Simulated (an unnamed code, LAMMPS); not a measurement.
# Which site? a vacancy of Si in glassy 63GeO2-37SiO2 (mol %) (105 atoms), part 2 of 3

At which site of glassy 63GeO2-37SiO2 (mol %) (105 atoms) does a vacancy of Si cost least, and what about the site decides it?

unnamed code; Kohn-Sham DFT, PBE, PAW (set soft_1), plane waves.

The cell: 22 Ge, 13 Si and 70 O. The quench rate of 25 K/ps is many orders above laboratory rates. The network of bonds at the start is that of the classical potential that made the cell. Only the Γ point is sampled, in a cell whose shortest periodic width is 12 Å.

So far. Step 2 (Single point at the start): The r.m.s. force at the start is 0.77 eV/Å. Step 3 (Relaxation): The relaxation converged after 14 steps, 7.46 eV below its start, with a largest force component of 0.015 eV/Å.

### Step 4. Single point at the relaxed geometry

One more single point at the end of the walk gives the fuller output and checks the residual forces.

input.yaml

```yaml
crystal:
  lattice:
    - [11.88987, 0.0, 0.0]
    - [0.0, 11.88987, 0.0]
    - [0.0, 0.0, 11.88987]
  atoms:
    - { symbol: Ge, position: [0.72622, 0.35639, 0.48843] }
    - { symbol: Ge, position: [0.25693, 0.70273, 0.85819] }
    - { symbol: Ge, position: [0.2107, 0.91965, 0.66981] }
    - { symbol: Ge, position: [0.09573, 0.59592, 0.06653] }
    - { symbol: Ge, position: [0.21317, 0.17498, 0.6498] }
    - { symbol: Ge, position: [0.23395, 0.52335, 0.277] }
    [... 93 atom lines left out ...]
    - { symbol: O, position: [0.63821, 0.39569, 0.97124] }
    - { symbol: O, position: [0.74264, 0.36713, 0.34188] }
    - { symbol: O, position: [0.55838, 0.58035, 0.65888] }
    - { symbol: O, position: [0.91402, 0.01245, 0.77698] }
    - { symbol: O, position: [0.64094, 0.03885, 0.72162] }
    - { symbol: O, position: [0.29581, 0.58092, 0.77237] }
kpoints:
  mp_grid: { grid: [1, 1, 1] }
hamiltonian:
  xc: pbe
  pseudopotentials: { kind: paw, paw: { folder: soft_1 } }
scf:
  occupations: { method: fermi_dirac, width: 0.05 }
output:
  forces: true
  stress: true
  populations: true
  dos:
    method: { smearing: { sigma: 0.1 } }
    de: 0.1
    projected: { site_lists: { Ge: [Ge], O: [O], Si: [Si] } }
  eigenvalues: true
  write_density: true
  write_potential: true
  volumetric_format: npy
  elf: true
```

Started as:

```console
$ dft run input.yaml --threads 4 --pin off --max-ram 15872MiB --backend cpu --events-out ev --progress --plain --runs-dir out
```

Numbers of over 12 decimals in the logs are rounded to 6 here.

What it wrote:

```text
[...]
Crystal: 105 atoms, lattice volume = 1680.859 Å³
Basis set: ecut = 420 eV, 32795 PW (Γ), exchange–correlation on 160×160×160 points (8 copies of the dense FFT grid, shifted against one another)
Bands: 495, of which v1, the nominal top of the filled ones, is band 390 counted from 1 (389 counted from 0)
Symmetry: 1 space group operations
[...]
k-points: 1
[...]
SCF iter   1: F=—  HF=-142545.543932 eV  |F-HF|=—  |Δ(HF+E_count)|=         —  Δρ=1.00e-1  dr2=1.29e2  ethr=3.10e-3  ⟨swp⟩=6.0  Hψ=1861  notcnv=0  defer=68
[...]
SCF iter  13: F=-142507.463094 eV  HF=-142507.463094 eV  |F-HF|=3.51e-8  |Δ(HF+E_count)|=   4.90e-8  Δρ=1.97e-6  dr2=5.74e-8  ethr=1.28e-11  ⟨swp⟩=19.0  Hψ=4452  notcnv=0
SCF 1 converged in 13 iterations: F = -142507.463094 eV  dr2 = 5.74e-8
[...]
WARN: The input density's exchange-correlation potential varies sharply where the density is thin. Do not read a vacuum level from v_tot or v_xc, or from such a field of the output density. On a cell that repeats whose density bears no net charge and no dipole along the vacuum's axis use v_es (v_loc + v_h of the components); [...]
SCF converged after 13 iterations
Free energy (F): -142507.463094 eV
[...]
Internal energy: -142507.463094 eV  (E = F + TS)
E sigma→0 (E₀):  -142507.463094 eV
Fermi energy:    3.011006 eV
[...]
--- Forces (eV/Å), atoms counted from 1 ---
  atom   1  Ge     0.00070383    -0.00201649    -0.00050854
  atom   2  Ge    -0.00611706    -0.00621338    -0.00519213
  atom   3  Ge     0.00210747     0.00242808    -0.00342343
  atom   4  Ge    -0.00773278    -0.00328609    -0.00184750
  atom   5  Ge    -0.00250037    -0.00075472    -0.00120284
  atom   6  Ge    -0.00204008    -0.00054338     0.00056025
  atom   7  Ge     0.00374071    -0.00147307     0.00171114
  atom   8  Ge     0.00998398    -0.00071868    -0.00135944
  atom   9  Ge    -0.00345671    -0.00080339    -0.00475603
  atom  10  Ge    -0.00860847     0.00478350     0.00239876
  atom  11  Ge     0.00198841     0.00154093    -0.00416223
  atom  12  Ge    -0.00391193    -0.00583759    -0.00574423
  atom  13  Ge     0.00220968    -0.00045785     0.00236491
  atom  14  Ge     0.00306947     0.00470946    -0.00009128
[...]
atom 104  O      0.00012402    -0.00264313    -0.00187374
  atom 105  O      0.00003472     0.00322233     0.00154044
  max |Σ_I F_I| component: 2.52e-5 eV/Å
--- Stress (GPa, compression-positive) ---
       -1.525577       0.844935       0.979301
        0.844936      -3.381245       1.006084
        0.979303       1.006086      -1.409777
  P = ⅓ Tr σ = -2.1055 GPa (-21.055 kbar)
--- Band table (eV) ---
[...]
--- Löwdin populations: 105 sites ---
  site symbol       q [e]
     0     Ge     12.4478
     1     Ge     12.4604
     2     Ge     12.4716
[...]
104      O      6.6761
  spilling = 0.008366 (of n_electrons = 780.000000)
```

It took 47 s on 4 threads of Arm Neoverse V1, shared host; peak memory 2.4 GiB; 3 min of CPU time.

The program notes that the exchange-correlation potential is rough where the density is thin.

Numbers from this run:

| Property | Result |
| --- | --- |
| free energy | -142507.4631 eV |
| free energy per atom | -1357.2139 eV/atom |
| SCF cycles | 13 |
| pressure | -2.106 GPa |
| r.m.s. force component | 0.00336 eV/Å |
| longest force | 0.01673 eV/Å |
| Fermi energy | 3.011 eV |
| gap (highest filled to lowest empty level) | 2.824 eV |
| spilling of the projection | 0.008366 |

Löwdin charges by element (they lack the spilled electrons, 0.062 e an atom on average):

```
element  coordination  atoms  mean charge (e)  spread   least    most
     Ge           all     22             1.54  0.0118    1.52    1.57
      O           all     70           -0.707  0.0265  -0.763  -0.666
     Si           all     13             1.71  0.0109    1.68    1.72
```

Charge against the make-up of the first shell:

```
Ge neighbours of O  atoms  mean charge (e)
                 0     10           -0.751
                 1     32           -0.717
                 2     28            -0.68
```

Density of states as counts of states in windows of 1 eV (from the Fermi level), total and the larger projections:

```
from (eV)  to (eV)  total    O p  Ge p  Ge s
      -10       -9   16.6    9.3   0.5   3.8
       -9       -8   19.0   11.3   0.9   3.2
       -8       -7   17.3   11.3   1.4   1.6
       -7       -6   41.4   30.6   5.5   0.4
       -6       -5   34.1   25.7   5.9   0.1
       -5       -4   32.0   25.3   2.0   0.3
       -4       -3   78.0   68.8   3.0   0.3
       -3       -2  110.5  104.4   1.8   0.2
       -2       -1   59.4   57.8   0.4   0.1
       -1        1    0.0    0.0   0.0   0.0
        1        2    2.0    0.4   0.1   0.9
        2        3    7.9    2.1   0.7   3.4
        3        4   11.9    3.1   1.5   4.5
        4        5   13.8    3.6   2.0   4.6
```

Between -26 and -10 eV lie 372 more states.

The levels nearest the highest filled one (over half full), pooled over k-points and spins:

```
level less the highest filled one (eV)  occupation
                                -0.151           2
                                -0.114           2
                               -0.0855           2
                               -0.0729           2
                               -0.0403           2
                                     0           2
                                  2.82           0
                                  3.68           0
                                  4.14           0
                                  4.22           0
                                  4.32           0
                                  4.64           0
```

ELF in the ac plane at fractional y = 0.381, with atoms of Ge and Si and O within 0.2 Å of it. It is the smooth field of the valence electrons, not physical close to the nuclei.

Ten even steps from '0' (0.00) to '9' (0.84), each cell a mean:
```
223322258888620004898688410000001
677752499799730003689886311222113
689972488689620000134543223553323
478851147875200000001232223553121
223210013332235640036886311333111
531001333222479983168779720112345
995004777532697895279779830003788
897105888631599995247888510003896
974003687520378752343221001101699
320000244300022114898521125542245
555310000000000038977853246764224
999840000000000159988841125653259
659951000000000027897521123321169
888620000000000001232123443100158
554222332100000000000168888410013
222357887300000012100399679611233
522488799400000368741179899525888
832588698400002699984025664259858
940269996100002797896101222249879
720012331000002699984002465225899
101221000000000245420003577521243
025775210000000000000001345310000
036887520000000000146752011100000
013576322232100002699996200000000
```
Columns run along a (11.9 Å), rows up along c (11.9 Å). Atoms in or near the plane, at fractional coordinates: Ge at (0.95, 0.83), Si at (0.81, 0.22), O at (0.98, 0.69), O at (0.59, 0.53), O at (0.66, 0.74), O at (0.29, 0.91), O at (0.19, 0.28), O at (0.03, 0.47), O at (0.95, 0.24), O at (0.64, 0.97), O at (0.74, 0.34).

Valence density in the ac plane at fractional y = 0.381, with atoms of Ge and Si and O within 0.2 Å of it. It is the smooth field of the valence electrons, not physical close to the nuclei.

Ten steps, logarithmic in the rise over the least value, from '0' (0 e/Å³) to '9' (22 e/Å³), each cell a mean:
```
011221123331000000146763100000000
123321235763100000135542100000001
344321135763100000012222111112343
333210013432100000001122111123897
311000012343111100012343100113797
210000112454234421124665200001343
531000233332357642125675200001246
641001233211246542123442100001357
421000111100012221122110000001235
210000000000000001343210011111122
221000000000000002566422322221112
554200000000000002566447853211123
775310000000000001233237852100024
554200000000000000000123431000013
233211000000000000000024553100001
356323321000000000000025764200011
344346753100000012210024554212344
422246763100000245531001232124676
310123431000001256641000111124576
100001100000000134421000122112333
000000000000000011100000122110000
001121100000000000000000111100000
001232110000000000011211000000000
001232111100000000125542100000000
```
Columns run along a (11.9 Å), rows up along c (11.9 Å). Atoms in or near the plane, at fractional coordinates: Ge at (0.95, 0.83), Si at (0.81, 0.22), O at (0.98, 0.69), O at (0.59, 0.53), O at (0.66, 0.74), O at (0.29, 0.91), O at (0.19, 0.28), O at (0.03, 0.47), O at (0.95, 0.24), O at (0.64, 0.97), O at (0.74, 0.34).

Between filled and empty levels lie 2.82 eV (at Γ alone); a semilocal functional tends to put such gaps too low. In a disordered cell it changes from sample to sample, and tail or defect levels can set it. Mean Löwdin charges: Ge +1.54, O -0.71, Si +1.71 e (they miss 0.84 % of the electrons, so they add up to more than the cell's charge). The charge on O changes by +0.036 e for each Ge neighbour that takes the place of another kind, on average. The largest share in the top eV of filled states is O p (98 % of the projected weight), and in the lowest eV of empty states Ge s (46 % of the projected weight).

### Step 5. Vacancy of Si, site Si23

The site has 4 bonded neighbours (O4) at 1.64 Å on average, by cutoffs that count no bonds between two metal atoms or like ions. The change is made in the relaxed cell and the atoms are relaxed again, with spin allowed.

input.yaml

```yaml
crystal:
  lattice:
    - [11.88987, 0.0, 0.0]
    - [0.0, 11.88987, 0.0]
    - [0.0, 0.0, 11.88987]
  atoms:
    [... atom lines 1 to 19 left out ...]
    - { symbol: Ge, position: [0.62116, 0.03298, 0.86772] }
    - { symbol: Ge, position: [0.69021, 0.30755, 0.86558] }
    - { symbol: Ge, position: [0.94563, 0.39136, 0.82628] }
    - { symbol: Si, position: [0.98524, 0.04003, 0.66032] }
    - { symbol: Si, position: [0.17018, 0.35032, 0.97299] }
    - { symbol: Si, position: [0.95778, 0.45673, 0.56608] }
    - { symbol: Si, position: [0.7863, 0.09551, 0.48784] }
    [... atom lines 27 to 104 left out ...]
magnetization:
  spin_polarized: true
kpoints:
  mp_grid: { grid: [1, 1, 1] }
hamiltonian:
  xc: pbe
  pseudopotentials: { kind: paw, paw: { folder: soft_1 } }
scf:
  occupations: { method: fermi_dirac, width: 0.025 }
  lower_state_search: "off"
output:
  forces: true
  eigenvalues: true
relax:
  f_tol: 0.05
  max_steps: 90
```

What it wrote:

```text
[...]
Crystal: 104 atoms, lattice volume = 1680.859 Å³
Basis set: ecut = 420 eV, 32795 PW (Γ), exchange–correlation on 160×160×160 points (8 copies of the dense FFT grid, shifted against one another)
Bands: 494, of which v1, the nominal top of the filled ones, is band 388 counted from 1 (387 counted from 0)
Symmetry: 1 space group operations
[...]
k-points: 1
[...]
Starting moments: Σ|m| = 2.4 μB on 4 of 104 sites
[...]
SCF iter   1: F=—  HF=-141894.554087 eV  |F-HF|=—  |Δ(HF+E_count)|=         —  Δρ=5.38e-2 (↑5.06e-2 ↓5.38e-2)  dr2=1.67e2  dr2_m=1.58e0  M=4.093 μB ∫|m|=4.122 μB  β_m=1.00  ethr=3.10e-3  ⟨swp⟩=6.0  Hψ=3712  notcnv=0  defer=136
[...]
spin=Collinear: Resta preconditioning applied to the charge; magnetization (m = ρ↑ − ρ↓) channel mixes plain (no charge-response kernel on spin).
SCF iter   2: F=—  HF=-141867.458177 eV  |F-HF|=—  |Δ(HF+E_count)|=    2.71e1  Δρ=3.93e-2 (↑2.96e-2 ↓3.93e-2)  dr2=6.59e1  dr2_m=1.86e0  M=3.635 μB ∫|m|=3.860 μB  β_m=0.30  ethr=3.10e-3  ⟨swp⟩=3.0  Hψ=1690  notcnv=0  defer=197
SCF iter   3: F=—  HF=-141864.147204 eV  |F-HF|=—  |Δ(HF+E_count)|=    3.31e0  Δρ=3.82e-2 (↑2.32e-2 ↓3.82e-2)  dr2=5.93e1  dr2_m=2.79e0  M=2.000 μB ∫|m|=2.468 μB  β_m=0.30  ethr=3.10e-3  ⟨swp⟩=2.5  Hψ=1639  notcnv=0  defer=201
[...]
SCF iter  11: F=—  HF=-141855.915249 eV  |F-HF|=—  |Δ(HF+E_count)|=   7.16e-3  Δρ=3.78e-3 (↑1.36e-3 ↓3.78e-3)  dr2=2.57e-1  dr2_m=8.19e-2  M=4.000 μB ∫|m|=4.136 μB  β_m=0.30  ethr=9.32e-5  ⟨swp⟩=2.0  Hψ=794  notcnv=0  defer=198
[...]
spin-set hold released at iteration 11 (site moments contracting): the magnetisation degrees of freedom join the quasi-Newton model from the next iteration; the mixer history was flushed
SCF iter  12: F=—  HF=-141856.040082 eV  |F-HF|=—  |Δ(HF+E_count)|=   1.25e-1  Δρ=1.09e-2 (↑1.26e-3 ↓1.09e-2)  dr2=3.53e0  dr2_m=4.08e-1  M=4.000 μB ∫|m|=4.172 μB  β_m=0.12  ethr=3.31e-5  ⟨swp⟩=2.5  Hψ=1243  notcnv=0  defer=198  recentre
SCF iter  13: F=—  HF=-141855.917460 eV  |F-HF|=—  |Δ(HF+E_count)|=   1.23e-1  Δρ=2.39e-3 (↑1.17e-3 ↓2.39e-3)  dr2=6.85e-2  dr2_m=4.22e-2  M=4.000 μB ∫|m|=4.138 μB  β_m=0.14  ethr=3.31e-5  ⟨swp⟩=2.5  Hψ=1412  notcnv=0  defer=198
[...]
SCF iter  28: F=—  HF=-141855.951779 eV  |F-HF|=—  |Δ(HF+E_count)|=   6.10e-6  Δρ=7.62e-5 (↑1.09e-5 ↓7.62e-5)  dr2=1.53e-4  dr2_m=2.04e-5  M=4.000 μB ∫|m|=4.164 μB  β_m=0.70  ethr=6.05e-9  ⟨swp⟩=2.0  Hψ=1605  notcnv=0  recentre
SCF iter  29: F=-141855.951763 eV  HF=-141855.951773 eV  |F-HF|=1.05e-5  |Δ(HF+E_count)|=   5.32e-6  Δρ=2.43e-5 (↑6.20e-6 ↓2.43e-5)  dr2=1.37e-5  dr2_m=2.16e-6  M=4.000 μB ∫|m|=4.164 μB  ethr=6.05e-9  ⟨swp⟩=3.0  Hψ=2925  notcnv=0
SCF 1 converged in 29 iterations: F = -141855.951763 eV  dr2 = 1.37e-5
[...]
relax step   1: F+E_penalty+E_count = -141855.95176268 eV  Δ(F+E_penalty+E_count) = +0.000e0 eV  max|allowed force component| = 1.074e0 eV/Å  Δτ_max = 0.0000 Å  (29 SCF iters, dr2 threshold 6.25e-5 eV, accepted)
[... from here on, the SCF cycles and remarks between the steps are left out ...]
relax step   2: F+E_penalty+E_count = -141856.29210677 eV  Δ(F+E_penalty+E_count) = -3.403e-1 eV  max|allowed force component| = 7.695e-1 eV/Å  Δτ_max = 0.1937 Å  (14 SCF iters, dr2 threshold 7.21e-5 eV, accepted)
relax step   3: F+E_penalty+E_count = -141856.49244533 eV  Δ(F+E_penalty+E_count) = -2.003e-1 eV  max|allowed force component| = 2.621e-1 eV/Å  Δτ_max = 0.1949 Å  (15 SCF iters, dr2 threshold 3.70e-5 eV, accepted)
relax step   4: F+E_penalty+E_count = -141856.57579808 eV  Δ(F+E_penalty+E_count) = -8.335e-2 eV  max|allowed force component| = 3.292e-1 eV/Å  Δτ_max = 0.1876 Å  (17 SCF iters, dr2 threshold 7.97e-6 eV, accepted)
relax step   5: F+E_penalty+E_count = -141856.66090411 eV  Δ(F+E_penalty+E_count) = -8.511e-2 eV  max|allowed force component| = 1.440e-1 eV/Å  Δτ_max = 0.2000 Å  (17 SCF iters, dr2 threshold 1.26e-5 eV, accepted)
relax step   6: F+E_penalty+E_count = -141856.74043566 eV  Δ(F+E_penalty+E_count) = -7.953e-2 eV  max|allowed force component| = 2.732e-1 eV/Å  Δτ_max = 0.2000 Å  (17 SCF iters, dr2 threshold 3.97e-6 eV, accepted)
relax step   7: F+E_penalty+E_count = -141856.83617939 eV  Δ(F+E_penalty+E_count) = -9.574e-2 eV  max|allowed force component| = 3.798e-1 eV/Å  Δτ_max = 0.1950 Å  (14 SCF iters, dr2 threshold 1.43e-5 eV, accepted)
relax step   8: F+E_penalty+E_count = -141856.90565266 eV  Δ(F+E_penalty+E_count) = -6.947e-2 eV  max|allowed force component| = 3.260e-1 eV/Å  Δτ_max = 0.1948 Å  (8 SCF iters, dr2 threshold 1.00e-4 eV, accepted)
relax step   9: F+E_penalty+E_count = -141856.88627843 eV  Δ(F+E_penalty+E_count) = +1.937e-2 eV  max|allowed force component| = 5.881e-1 eV/Å  Δτ_max = 0.1957 Å  (9 SCF iters, dr2 threshold 7.83e-5 eV, rejected (line search))
relax step  10: F+E_penalty+E_count = -141856.94639154 eV  Δ(F+E_penalty+E_count) = -4.074e-2 eV  max|allowed force component| = 1.475e-1 eV/Å  Δτ_max = 0.0979 Å  (12 SCF iters, accepted)
relax step  11: F+E_penalty+E_count = -141856.96320547 eV  Δ(F+E_penalty+E_count) = -1.681e-2 eV  max|allowed force component| = 9.478e-2 eV/Å  Δτ_max = 0.1000 Å  (10 SCF iters, dr2 threshold 4.45e-6 eV, accepted)
relax step  12: F+E_penalty+E_count = -141856.97201772 eV  Δ(F+E_penalty+E_count) = -8.812e-3 eV  max|allowed force component| = 9.674e-2 eV/Å  Δτ_max = 0.1500 Å  (13 SCF iters, accepted)
relax step  13: F+E_penalty+E_count = -141856.97112989 eV  Δ(F+E_penalty+E_count) = +8.878e-4 eV  max|allowed force component| = 1.179e-1 eV/Å  Δτ_max = 0.0621 Å  (10 SCF iters, dr2 threshold 3.87e-6 eV, rejected (line search))
relax step  14: F+E_penalty+E_count = -141856.97640837 eV  Δ(F+E_penalty+E_count) = -4.391e-3 eV  max|allowed force component| = 3.551e-2 eV/Å  Δτ_max = 0.0310 Å  (13 SCF iters, accepted)
SCF converged after 13 iterations
Magnetization: 3.9992 μB (389.9996 up, 386.0004 down)
Absolute magnetization: 4.1714 μB (∫|ρ↑−ρ↓|, with the PAW one-centre terms)
[...]
Per-site moments (μB) at R_I (Å): [(-9.432486090686301e-5, 0.722239), (-1.4161779635229608e-6, 0.720616), (-6.496133049989635e-7, 0.719183), (-4.54952192704774e-6, 0.729987), (2.0091702019756127e-5, 0.739210), [...]
Free energy (F): -141856.976408 eV
[...]
Internal energy: -141856.976230 eV  (E = F + TS)
E sigma→0 (E₀):  -141856.976319 eV
Entropy (-TS):   -0.000178 eV (-0.002 meV/atom)
Fermi energy:    2.102474 eV
[...]
Σ components = -141856.976408   (vs F -141856.976408, Δ=0.00e0)
--- Forces (eV/Å), atoms counted from 1 ---
  atom   1  Ge    -0.00256903     0.01355060    -0.02410392
  atom   2  Ge    -0.00108414    -0.00100452    -0.00313237
  atom   3  Ge     0.00477198     0.00077262    -0.00666415
  atom   4  Ge    -0.00023931     0.00088470    -0.00504069
[...]
atom 104  O     -0.00044426     0.00218631     0.00314823
  max |Σ_I F_I| component: 8.83e-5 eV/Å
--- Band table (eV) ---
[...]
--- Relaxed structure (14 steps of the walk, 12 accepted, 0 SCFs on fresh bases) ---
  F+E_penalty+E_count = -141856.97640837 eV   max|allowed force component| = 3.551e-2 eV/Å
  atoms:
    - { symbol: Ge, position: [0.724483, 0.348188, 0.477549] }
    - { symbol: Ge, position: [0.260006, 0.702420, 0.861081] }
    - { symbol: Ge, position: [0.215612, 0.917835, 0.672090] }
    - { symbol: Ge, position: [0.092302, 0.598967, 0.062838] }
[...]
- { symbol: O, position: [0.302488, 0.578372, 0.780509] }
```

Run time: 18 min. Hardware: 4 threads; peak memory 4.1 GiB.

The relaxation converged after 14 steps, 1.02 eV below its start, with a largest force component of 0.036 eV/Å.

(Part 2 of 3 ends here.)

[Logs are printed without paths, hosts, clocks, repeated set-up lines and the standing remarks that a program may print on its own settings, such as how far it seeks lower states.]

[Hosts, paths, dates, database ids (printed as entryN), source tags and the programs' standing remarks are cut or masked in the printed files.]
